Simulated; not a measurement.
# Minibands of NaF/NaH superlattices, part 2 of 4

Aim: gap, minibands and decay constants of NaF/NaH superlattices of several periods. The crystals are NaF rock salt(001) and NaH rock salt(001), on a common net of side 3.323 Å (+0.0 % and -2.9 % against typed lattice constants near PBE's). Layer spacings come from each crystal relaxed along the normal on that net, and the joins take the mean spacing. The stacks are then relaxed. The first steps treat the bulk crystals alone. r2SCAN has lattice constants of its own, so the true strain differs.

r2SCAN DFT, plane waves, PAW files (the session's first sound run).

So far, gap on path (eV): step 3 (the bulk crystal and its band edges, strain -0.0001 …) 7.07.

### 4. Relaxing along the normal, strain -0.029, crystal NaH rock salt(001)

System of this step: NaH. It takes space group I4/mmm (No. 139, tetragonal). Conventional cell: a = 3.323 Å, b = 3.323 Å, c = 4.938 Å, α = 90.00°, β = 90.00°, γ = 90.00°. H has 6 Na at 2.35 to 2.47 Å nearest. Nearest to Na lie 6 H at 2.35 to 2.47 Å. Farther neighbours are not listed.

The crystal is held to the common net and relaxed along the normal.

Input file input.yaml:

```yaml
crystal:
  lattice:
    - [3.323, 0.0, 0.0]
    - [0.0, 3.323, 0.0]
    - [0.0, 0.0, 4.9383978326]
  atoms:
    - { symbol: H, position: [0.0, 0.0, 0.0] }
    - { symbol: Na, position: [0.5, 0.5, 0.0] }
    - { symbol: H, position: [0.5, 0.5, 0.5] }
    - { symbol: Na, position: [0.0, 0.0, 0.5] }
kpoints:
  mp_grid: { grid: [8, 8, 6] }
scf:
  occupations: { method: fixed }
  max_iter: 120
hamiltonian:
  xc: r2scan
output: {}
relax:
  f_tol: 0.01
  max_steps: 40
  cell: { fix: [a, b, angles] }
```

On the command line:

```
$ dft run input.yaml --threads 4 --pin off --max-ram 10240MiB --backend cpu --events-out ev --progress --plain --runs-dir out
```

Numbers of over 12 decimals in the logs are rounded to 6 here.

What it wrote:

```text
[...]
Crystal: 4 atoms, lattice volume = 54.531 Å³
Basis set: ecut = 500 eV, 1387 PW (Γ), exchange–correlation on 100×100×160 points (64 copies of the dense FFT grid, shifted against one another)
Bands: 14, of which v1, the nominal top of the filled ones, is band 10 counted from 1 (9 counted from 0)
Symmetry: 32 space group operations
[...]
k-points: 60 of 384
[...]
SCF iter   1: F=—  HF=-3010.262763 eV  |F-HF|=—  |Δ(HF+E_count)|=         —  Δρ=7.83e-3  dr2=1.58e-2  dr2_τ=1.80e-3  ethr=1.77e-3  ⟨swp⟩=3.8  Hψ=3581  notcnv=0  defer=92
[...]
SCF iter   6: F=-3010.261647 eV  HF=-3010.261647 eV  |F-HF|=1.50e-10  |Δ(HF+E_count)|=   5.43e-9  Δρ=6.33e-7  dr2=1.35e-10  dr2_τ=7.68e-12  ethr=9.11e-11  ⟨swp⟩=1.0  Hψ=2520  notcnv=0
SCF 1 converged in 6 iterations: F = -3010.261647 eV  dr2 = 1.35e-10
[...]
relax step   1: F+E_penalty+E_count = -3010.26164656 eV  Δ(F+E_penalty+E_count) = +0.000e0 eV  max|allowed force component| = 4.113e-29 eV/Å  Δτ_max = 0.0000 Å  P = +0.369 GPa  Ω = 54.531 Å³  fix = [a, b, alpha, beta, gamma]  reactions: a +0.981, b +0.981 GPa  (6 SCF iters, dr2 threshold 1.00e-7 eV, accepted)
Crystal: 4 atoms, lattice volume = 53.807 Å³
Basis set: ecut = 500 eV, 1369 PW (Γ), exchange–correlation on 100×100×160 points (64 copies of the dense FFT grid, shifted against one another)
[...]
SCF iter   4: F=-3010.264360 eV  HF=-3010.264360 eV  |F-HF|=1.97e-7  |Δ(HF+E_count)|=   2.59e-6  Δρ=2.42e-5  dr2=2.01e-7  dr2_τ=1.14e-8  ethr=2.00e-9  ⟨swp⟩=4.0  Hψ=2880  notcnv=0
SCF 2 converged in 4 iterations: F = -3010.264360 eV  dr2 = 2.01e-7
relax step   2: F+E_penalty+E_count = -3010.26436038 eV  Δ(F+E_penalty+E_count) = -2.714e-3 eV  max|allowed force component| = 7.453e-30 eV/Å  Δτ_max = 0.0000 Å  P = +0.674 GPa  Ω = 53.807 Å³  energy of the carried Pulay correction = +1.123e-4 eV  fix = [a, b, alpha, beta, gamma]  reactions: a +1.151, b +1.151 GPa  (4 SCF iters, dr2 threshold 4.00e-7 eV, accepted)
Crystal: 4 atoms, lattice volume = 53.451 Å³
Basis set: ecut = 500 eV, 1345 PW (Γ), exchange–correlation on 100×100×160 points (64 copies of the dense FFT grid, shifted against one another)
[...]
SCF iter   4: F=-3010.264701 eV  HF=-3010.264701 eV  |F-HF|=5.52e-8  |Δ(HF+E_count)|=   7.40e-7  Δρ=1.30e-5  dr2=5.56e-8  dr2_τ=3.15e-9  ethr=9.92e-10  ⟨swp⟩=4.0  Hψ=2399  notcnv=0
SCF 3 converged in 4 iterations: F = -3010.264701 eV  dr2 = 5.56e-8
relax step   3: F+E_penalty+E_count = -3010.26470106 eV  Δ(F+E_penalty+E_count) = -3.407e-4 eV  max|allowed force component| = 5.528e-30 eV/Å  Δτ_max = 0.0000 Å  P = +0.836 GPa  Ω = 53.451 Å³  energy of the carried Pulay correction = +1.682e-4 eV  fix = [a, b, alpha, beta, gamma]  reactions: a +1.239, b +1.239 GPa  (4 SCF iters, dr2 threshold 1.98e-7 eV, accepted)
Basis set: ecut = 500 eV, 1345 PW (Γ), exchange–correlation on 100×100×144 points (64 copies of the dense FFT grid, shifted against one another)
[...]
SCF iter   4: F=-3010.264545 eV  HF=-3010.264545 eV  |F-HF|=2.27e-12  |Δ(HF+E_count)|=  1.47e-10  Δρ=3.46e-7  dr2=3.41e-11  dr2_τ=3.89e-12  ethr=1.00e-12  ⟨swp⟩=4.0  Hψ=2879  notcnv=0
SCF 4 converged in 4 iterations: F = -3010.264545 eV  dr2 = 3.41e-11
relax step   4: F+E_penalty+E_count = -3010.26454515 eV  Δ(F+E_penalty+E_count) = +1.559e-4 eV  max|allowed force component| = 7.715e-30 eV/Å  Δτ_max = 0.0000 Å  P = +0.833 GPa  Ω = 53.451 Å³  fix = [a, b, alpha, beta, gamma]  reactions: a +1.237, b +1.237 GPa  stress off target by 2.63e-2 GPa on what of the cell is left free  SCF on the basis re-selected at this cell (its energy is not comparable with the rows above)  (4 SCF iters)
[...]
SCF converged after 4 iterations
Free energy (F): -3010.264545 eV
[...]
Internal energy: -3010.264545 eV  (E = F + TS)
E sigma→0 (E₀):  -3010.264545 eV
Fermi energy:    0.807209 eV
[...]
--- Stress (GPa, compression-positive) ---
        1.236819       0.000000       0.000000
        0.000000       1.236819      -0.000000
        0.000000      -0.000000       0.026312
  P = ⅓ Tr σ = 0.8333 GPa (8.333 kbar)
--- Relaxed structure (3 steps of the walk, 3 accepted, 1 SCFs on fresh bases) ---
[...]
cell:  # Å, volume = 53.4505 Å³
    - [3.323, 0, 0]
    - [0, 3.323, 0]
    - [0, 0, 4.840513]
  atoms:
    - { symbol: H, position: [0, 0, 0] }
    - { symbol: Na, position: [0.5, 0.5, 0] }
    - { symbol: H, position: [0.5, 0.5, 0.500000] }
    - { symbol: Na, position: [0, 0, 0.500000] }
```

Elapsed: 4.1 s, on 4 threads of Arm Neoverse V2, shared host; peak memory 0.46 GiB; 15 s of CPU time.

Step by step:

```
step  energy less that of the first step (eV)  largest force component (eV/Å)  pressure (GPa)  volume (Å³)
   1                                   0.0000                          0.0000            0.37        54.53
   2                                  -0.0027                          0.0000            0.67        53.81
   3                                  -0.0031                          0.0000            0.84        53.45
  4*                                  -0.0029                          0.0000            0.83        53.45
```

Relaxation steps marked * repeat the geometry before them on a plane-wave basis chosen anew for their cell, so energy and pressure can jump there.

Forces are held to the 32 operations that the run works with; a distortion that breaks them can't arise in this run.

```
conventional cell, symmetrised  before  after  change
                         a (Å)   3.323  3.323  +0.0 %
                         b (Å)   3.323  3.323  +0.0 %
                         c (Å)   4.938  4.841  -2.0 %
              volume (Å³/atom)   13.63  13.36  -2.0 %
```

Final coordinates:

```xyz
4
Lattice="3.3230 0.0000 0.0000 0.0000 3.3230 0.0000 0.0000 0.0000 4.8405" Properties=species:S:1:pos:R:3 pbc="T T T"
H     0.0000    0.0000    0.0000
Na    1.6615    1.6615    0.0000
H     1.6615    1.6615    2.4203
Na    0.0000    0.0000    2.4203
```

This step gave:

* free energy: -3010.2645 eV
* Fermi energy: 0.8072 eV
* pressure: 0.8333 GPa

### 5. Band edges, strain -0.029, crystal NaH rock salt(001)

The band edges of the next crystal.

Changes to input.yaml since step 4:

```diff
@@ -4,3 +4,3 @@
     - [0.0, 3.323, 0.0]
-    - [0.0, 0.0, 4.9383978326]
+    - [0.0, 0.0, 4.8405126613]
   atoms:
@@ -12,2 +12,3 @@
   mp_grid: { grid: [8, 8, 6] }
+  band_path: { path: [VBM, CBM], npoints: 24 }
 scf:
@@ -17,6 +18,7 @@
   xc: r2scan
-output: {}
-relax:
-  f_tol: 0.01
-  max_steps: 40
-  cell: { fix: [a, b, angles] }
+output:
+  eigenvalues: true
+checkpoint:
+  write: NaH.run
+  compress: false
+  write_wavefunctions: false
```

What it wrote:

```text
[...]
Crystal: 4 atoms, lattice volume = 53.451 Å³
Basis set: ecut = 500 eV, 1345 PW (Γ), exchange–correlation on 100×100×144 points (64 copies of the dense FFT grid, shifted against one another)
Bands: 14, of which v1, the nominal top of the filled ones, is band 10 counted from 1 (9 counted from 0)
Symmetry: 32 space group operations
[...]
k-points: 60 of 384
[...]
SCF iter   1: F=—  HF=-3010.265560 eV  |F-HF|=—  |Δ(HF+E_count)|=         —  Δρ=7.92e-3  dr2=1.57e-2  dr2_τ=1.91e-3  ethr=1.77e-3  ⟨swp⟩=3.8  Hψ=3558  notcnv=0  defer=92
[...]
SCF iter   6: F=-3010.264545 eV  HF=-3010.264545 eV  |F-HF|=1.32e-10  |Δ(HF+E_count)|=   6.24e-9  Δρ=6.69e-7  dr2=1.29e-10  dr2_τ=8.64e-12  ethr=1.08e-10  ⟨swp⟩=3.1  Hψ=3649  notcnv=0
SCF 1 converged in 6 iterations: F = -3010.264545 eV  dr2 = 1.29e-10
[...]
SCF converged after 6 iterations
Free energy (F): -3010.264545 eV
[...]
Internal energy: -3010.264545 eV  (E = F + TS)
E sigma→0 (E₀):  -3010.264545 eV
Fermi energy:    0.807202 eV
[...]
--- Band table (eV; the first three rows and the last of 60) ---
  k-point 0: bands = [... 6 lower, -21.9277, -21.9277, -2.9495, 0.5028, 5.8208, 12.0471, 12.6857, 12.7730]
  k-point 1: bands = [... 6 lower, -21.9299, -21.9299, -2.7882, 0.1208, 6.3245, 12.0677, 12.2275, 12.9170]
  k-point 2: bands = [... 6 lower, -21.9359, -21.9359, -2.3200, -0.7131, 7.5344, 10.6714, 12.7681, 13.3517]
  k-point 59: bands = [... 6 lower, -21.9753, -21.9753, 0.8072, 0.8072, 7.6234, 7.6234, 7.6234, 7.6234]
```

It took 3 s on 4 threads; peak memory 0.4 GiB.

This step gave:

```yaml
gap_on_the_k_mesh: 4.433 eV
gap_on_path: 4.433 eV, by band count; negative where bands overlap
edge_places_on_path: 0, 0.9454 1/A along the path
```

The electronic bands at the labelled points (eV, zero at the Fermi level (highest filled level under fixed occupations); v1 is the highest filled band, c1 the lowest empty one):

```csv
point,v2,v1,c1,c2,c3,c4
VBM,0.00,0.00,6.82,6.82,6.82,6.82
halfway,-0.51,-0.51,5.27,5.27,8.76,8.76
CBM,-0.90,-0.90,4.43,4.43,12.03,12.03
```

The electronic bands as a text plot (rows in eV, shown from -0.9 to 6.8 only; labels by their first letter):

```
    6.7 |++++++++
    6.3 |        +++++++
    6.0 |               +++++
    5.7 |                    ++++
    5.4 |                        +++++
    5.0 |                             +++++++
    4.7 |                                    +++++++++
    4.4 |                                             +++++++++++
    4.1 |
    3.8 |
    3.4 |
    3.1 |
    2.8 |
    2.5 |
    2.2 |
    1.8 |
    1.5 |
    1.2 |
    0.9 |
    0.5 |
    0.2 |
   -0.1 |*****************
   -0.4 |                 **************
   -0.7 |                               *************************
         V                                                      C
```

The searched edges give 4.43 eV, as on the mesh.

### 6. Relaxation, stack NaF 4 / NaH 4, atomic layers of each crystal 4×4

System of this step: NaF (4) / NaH (4). The cell holds 16 atoms: 4 F, 8 Na and 4 H. Cell: a = 3.323 Å, b = 3.323 Å, c = 18.792 Å, α = 90.0°, β = 90.0°, γ = 90.0°. Regions: 0: NaF, 8 atoms (4 F and 4 Na); 1: NaH, 8 atoms (4 H and 4 Na). The structure's axis is c.

The stack is relaxed at a fixed cell, since the spacings at the joins were only estimated. The total length stays as laid.

Input file input.yaml:

```yaml
crystal:
  lattice:
    - [3.323, 0.0, 0.0]
    - [0.0, 3.323, 0.0]
    - [0.0, 0.0, 18.7921151134]
  atoms:
    - { symbol: F, position: [0.0, 0.0, 0.0] }
    - { symbol: Na, position: [0.5, 0.5, 0.0] }
    - { symbol: F, position: [0.5, 0.5, 0.121208945] }
    - { symbol: Na, position: [0.0, 0.0, 0.121208945] }
    - { symbol: F, position: [0.0, 0.0, 0.2424178901] }
    - { symbol: Na, position: [0.5, 0.5, 0.2424178901] }
    - { symbol: F, position: [0.5, 0.5, 0.3636268351] }
    - { symbol: Na, position: [0.0, 0.0, 0.3636268351] }
    - { symbol: H, position: [0.0, 0.0, 0.4886268351] }
    - { symbol: Na, position: [0.5, 0.5, 0.4886268351] }
    - { symbol: H, position: [0.5, 0.5, 0.6174178901] }
    - { symbol: Na, position: [0.0, 0.0, 0.6174178901] }
    - { symbol: H, position: [0.0, 0.0, 0.746208945] }
    - { symbol: Na, position: [0.5, 0.5, 0.746208945] }
    - { symbol: H, position: [0.5, 0.5, 0.875] }
    - { symbol: Na, position: [0.0, 0.0, 0.875] }
kpoints:
  mp_grid: { grid: [8, 8, 2] }
scf:
  occupations: { method: fixed }
  max_iter: 120
hamiltonian:
  xc: r2scan
output:
  eigenvalues: false
  forces: true
relax:
  f_tol: 0.02
  max_steps: 40
```

What it wrote:

```text
settings of this run that can trade accuracy for cost: output.eigenvalues: false. Do not mix this run's numbers with those of runs without the same settings; the input reference describes each key
[...]
Crystal: 16 atoms, lattice volume = 207.509 Å³
Basis set: ecut = 500 eV, 5245 PW (Γ), exchange–correlation on 100×100×576 points (64 copies of the dense FFT grid, shifted against one another)
Bands: 68, of which v1, the nominal top of the filled ones, is band 52 counted from 1 (51 counted from 0)
Symmetry: 16 space group operations
[...]
k-points: 30 of 128
[...]
SCF iter   1: F=—  HF=-15225.835388 eV  |F-HF|=—  |Δ(HF+E_count)|=         —  Δρ=8.74e-3  dr2=9.06e-2  dr2_τ=1.10e-1  ethr=1.77e-3  ⟨swp⟩=4.8  Hψ=5797  notcnv=0  defer=407
[...]
SCF iter   6: F=-15225.960518 eV  HF=-15225.960518 eV  |F-HF|=4.54e-8  |Δ(HF+E_count)|=   5.55e-6  Δρ=1.06e-5  dr2=9.17e-8  dr2_τ=1.62e-8  ethr=4.70e-9  ⟨swp⟩=2.0  Hψ=5558  notcnv=0
SCF 1 converged in 6 iterations: F = -15225.960518 eV  dr2 = 9.17e-8
[...]
relax step   1: F+E_penalty+E_count = -15225.96051760 eV  Δ(F+E_penalty+E_count) = +0.000e0 eV  max|allowed force component| = 7.315e-2 eV/Å  Δτ_max = 0.0000 Å  (6 SCF iters, dr2 threshold 1.00e-5 eV, accepted)
[...]
SCF iter   6: F=-15225.958732 eV  HF=-15225.958732 eV  |F-HF|=3.80e-8  |Δ(HF+E_count)|=   2.21e-7  Δρ=8.32e-6  dr2=9.04e-8  dr2_τ=7.87e-9  ethr=9.62e-11  ⟨swp⟩=2.9  Hψ=6496  notcnv=0
SCF 2 converged in 6 iterations: F = -15225.958732 eV  dr2 = 9.04e-8
relax step   2: F+E_penalty+E_count = -15225.95873162 eV  Δ(F+E_penalty+E_count) = +1.786e-3 eV  max|allowed force component| = 9.082e-2 eV/Å  Δτ_max = 0.0358 Å  (6 SCF iters, rejected (line search))
SCF iter   1: F=—  HF=-15225.958948 eV  |F-HF|=—  |Δ(HF+E_count)|=         —  Δρ=1.42e-3  dr2=4.82e-3  dr2_τ=6.04e-3  ethr=3.69e-5  ⟨swp⟩=3.4  Hψ=2875  notcnv=0  defer=240
[...]
SCF iter   6: F=-15225.961906 eV  HF=-15225.961906 eV  |F-HF|=6.45e-9  |Δ(HF+E_count)|=   1.22e-7  Δρ=2.88e-6  dr2=1.17e-8  dr2_τ=2.14e-9  ethr=9.62e-11  ⟨swp⟩=2.5  Hψ=6498  notcnv=0
SCF 3 converged in 6 iterations: F = -15225.961906 eV  dr2 = 1.17e-8
relax step   3: F+E_penalty+E_count = -15225.96190585 eV  Δ(F+E_penalty+E_count) = -1.388e-3 eV  max|allowed force component| = 2.586e-2 eV/Å  Δτ_max = 0.0097 Å  (6 SCF iters, accepted)
SCF iter   1: F=—  HF=-15225.960490 eV  |F-HF|=—  |Δ(HF+E_count)|=         —  Δρ=8.50e-4  dr2=1.48e-3  dr2_τ=4.19e-3  ethr=6.19e-6  ⟨swp⟩=3.3  Hψ=3338  notcnv=0  defer=240
[...]
SCF iter   6: F=-15225.962286 eV  HF=-15225.962286 eV  |F-HF|=3.07e-10  |Δ(HF+E_count)|=  4.64e-10  Δρ=1.58e-6  dr2=4.84e-9  dr2_τ=2.41e-10  ethr=9.62e-11  ⟨swp⟩=3.0  Hψ=5100  notcnv=0
SCF 4 converged in 6 iterations: F = -15225.962286 eV  dr2 = 4.84e-9
relax step   4: F+E_penalty+E_count = -15225.96228645 eV  Δ(F+E_penalty+E_count) = -3.806e-4 eV  max|allowed force component| = 3.316e-3 eV/Å  Δτ_max = 0.0066 Å  (6 SCF iters, accepted)
[...]
SCF iter   2: F=-15225.962286 eV  HF=-15225.962286 eV  |F-HF|=3.13e-10  |Δ(HF+E_count)|=  3.98e-10  Δρ=8.71e-7  dr2=1.66e-9  dr2_τ=8.53e-11  ethr=4.61e-12  ⟨swp⟩=2.1  Hψ=3724  notcnv=0
SCF 5 converged in 2 iterations: F = -15225.962286 eV  dr2 = 1.66e-9
SCF converged after 2 iterations
Free energy (F): -15225.962286 eV
[...]
Internal energy: -15225.962286 eV  (E = F + TS)
E sigma→0 (E₀):  -15225.962286 eV
Fermi energy:    2.081961 eV
[...]
--- Forces (eV/Å), atoms counted from 1 ---
  atom   1  F     -0.00000000     0.00000000    -0.00327588
  atom   2  Na     0.00000000     0.00000000    -0.00178519
  atom   3  F      0.00000000     0.00000000    -0.00038718
  atom   4  Na    -0.00000000     0.00000000     0.00331740
  atom   5  F      0.00000000     0.00000000     0.00038718
  atom   6  Na    -0.00000000     0.00000000    -0.00331740
  atom   7  F     -0.00000000     0.00000000     0.00327588
  atom   8  Na     0.00000000     0.00000000     0.00178519
  atom   9  H     -0.00000000     0.00000000    -0.00143171
  atom  10  Na     0.00000000     0.00000000    -0.00206057
  atom  11  H      0.00000000     0.00000000    -0.00049349
  atom  12  Na    -0.00000000     0.00000000    -0.00010291
  atom  13  H     -0.00000000     0.00000000     0.00049349
  atom  14  Na    -0.00000000     0.00000000     0.00010291
  atom  15  H      0.00000000     0.00000000     0.00143171
  atom  16  Na     0.00000000     0.00000000     0.00206057
  max |Σ_I F_I| component: 4.34e-19 eV/Å
--- Relaxed structure (4 steps of the walk, 3 accepted, 0 SCFs on fresh bases) ---
  F+E_penalty+E_count = -15225.96228645 eV   max|allowed force component| = 3.316e-3 eV/Å
  atoms:
    - { symbol: F, position: [0, 0, -0.000429941] }
    - { symbol: Na, position: [0.500000, 0.500000, -2.1723775774080102e-5] }
    - { symbol: F, position: [0.500000, 0.500000, 0.121184] }
    - { symbol: Na, position: [0, 0, 0.121058] }
    - { symbol: F, position: [0, 0, 0.242443] }
    - { symbol: Na, position: [0.500000, 0.500000, 0.242569] }
    - { symbol: F, position: [0.500000, 0.500000, 0.364057] }
    - { symbol: Na, position: [0, 0, 0.363649] }
    - { symbol: H, position: [0, 0, 0.488833] }
    - { symbol: Na, position: [0.500000, 0.500000, 0.487883] }
    - { symbol: H, position: [0.500000, 0.500000, 0.617174] }
    - { symbol: Na, position: [0, 0, 0.617282] }
    - { symbol: H, position: [0, 0, 0.746452] }
    - { symbol: Na, position: [0.500000, 0.500000, 0.746345] }
    - { symbol: H, position: [0.500000, 0.500000, 0.874794] }
    - { symbol: Na, position: [0, 0, 0.875744] }
[...]
```

The job ended after 28 s (4 threads; peak memory 1.2 GiB; 1.8 min of CPU time).

Relaxation path:

| step | energy less that of the first step (eV) | largest force component (eV/Å) |
| --- | --- | --- |
| 1 | 0.0000 | 0.0731 |
| 2 | 0.0018 | 0.0908 |
| 3 | -0.0014 | 0.0259 |
| 4 | -0.0018 | 0.0033 |

Relaxation step 2 was tried and not accepted.

Forces are held to the 16 operations that the run works with; a distortion that breaks them can't arise in this run.

The atoms that moved most (Å):

| atom | dx | dy | dz | length |
| --- | --- | --- | --- | --- |
| Na16 | 0.000 | 0.000 | 0.014 | 0.014 |
| Na10 | 0.000 | 0.000 | -0.014 | 0.014 |
| F1 | 0.000 | 0.000 | -0.008 | 0.008 |
| F7 | 0.000 | 0.000 | 0.008 | 0.008 |

Numbers from this step:

| Item | Value |
| --- | --- |
| free energy | -15225.9623 eV |
| Fermi energy | 2.082 eV |

The largest force component on a free atom ends at 0.0033 eV/Å.

(Continued in part 3 of 4.)

[Logs are printed without paths, hosts, clocks, repeated set-up lines and the standing remarks that a program may print on its own settings, such as how far it seeks lower states.]

[Hosts, paths, dates, database ids (printed as entryN), source tags and the programs' standing remarks are cut or masked in the printed files.]
